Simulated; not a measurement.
In doubt: masses and optical values from hybrid runs of this build are listed as unsure (in some of the runs), which bears on the screening that GW takes from such a start.

System: H6PbCI3N (CH3NH3PbI3).

The structure was built from a prototype and need not be the compound's stable phase.

The cell holds 12 atoms: 1 C, 1 N, 6 H, 1 Pb and 3 I. Its edges and angles: a = 6.201 Å, b = 6.271 Å, c = 6.109 Å, α = 90.1°, β = 89.9°, γ = 89.6°.

```yaml
crystal:
  lattice:
    - [6.20116, 0.02149, 0.00323]
    - [0.02149, 6.27099, -0.00287]
    - [0.00323, -0.00287, 6.10904]
  atoms:
    - { symbol: C, position: [0.91121, 0.95767, 0.99970] }
    - { symbol: N, position: [0.12635, 0.05795, 0.00027] }
    - { symbol: H, position: [0.93240, 0.78361, 0.99837] }
    - { symbol: H, position: [0.21622, 0.01515, 0.86178] }
    - { symbol: H, position: [0.82341, 0.00907, 0.85251] }
    - { symbol: H, position: [0.11895, 0.22377, 0.00125] }
    - { symbol: H, position: [0.82335, 0.00725, 0.14777] }
    - { symbol: H, position: [0.21601, 0.01389, 0.13819] }
    - { symbol: Pb, position: [0.48848, 0.48611, 0.49993] }
    - { symbol: I, position: [0.42224, 0.54296, 0.99997] }
    - { symbol: I, position: [0.43835, 0.98405, 0.50015] }
    - { symbol: I, position: [0.97355, 0.41777, 0.49982] }
```

The structure was relaxed with PBEsol-D3(BJ). The runs that relaxed it are not among those shown. Spin-orbit coupling is left out unless a run names it. PAW set soft_2, made with PBE.

Gaps computed with an electronic-structure code without a self-energy: HSE06 2.27 eV.

Q: Estimate the G0W0@HSE06 gap with 4×4×4 mesh, 371 empty bands, screening to 78 eV, default PAW files.

About 2.70 eV: on its mesh the run moves the gap from 2.21 eV by +0.50 eV. Bands and cutoff are finite, so the gap is not at the basis limit. The miss can reach some tenths of an eV and take either sign; the mesh is an error of its own. Where an edge is built on 6p states of lead, bismuth or thallium, scalar-relativistic gaps usually stand too wide, by a few tenths to over one eV. The many-body steps are scalar-relativistic: spin-orbit coupling is not in them.

What the underlying runs cost (HSE06, H6PbCI3N, 12 atoms, cutoff 420 eV), all on 1 × NVIDIA H100 80GB HBM3 (shared by up to 6 runs) with 3 threads of AMD EPYC 7R13 (Zen 3), shared host:

| run | k-mesh | empty bands | screening cutoff | frequencies | wall time |
| --- | --- | --- | --- | --- | --- |
| SCF and bands | 2×2×2 | – | – | – | 19 s |
| G0W0 | 4×4×4 | 371 | 78 eV | contour deformation | 6.8 min |

[Paths, hosts, dates, memory and timing lines, banners, echoed tables and standing remarks are left out of the program output.]

[Logs are printed without paths, hosts, clocks, repeated set-up lines and the standing remarks that a program may print on its own settings, such as how far it seeks lower states.]

[Runs of the session that timed out or met a known fault of the program may be left out.]

[Cells called generated may have been cut or substituted from an entry of the Crystallography Open Database or the Materials Project.]

[Hosts, paths, dates, database ids (printed as entryN), source tags and the programs' standing remarks are cut or masked in the printed files.]
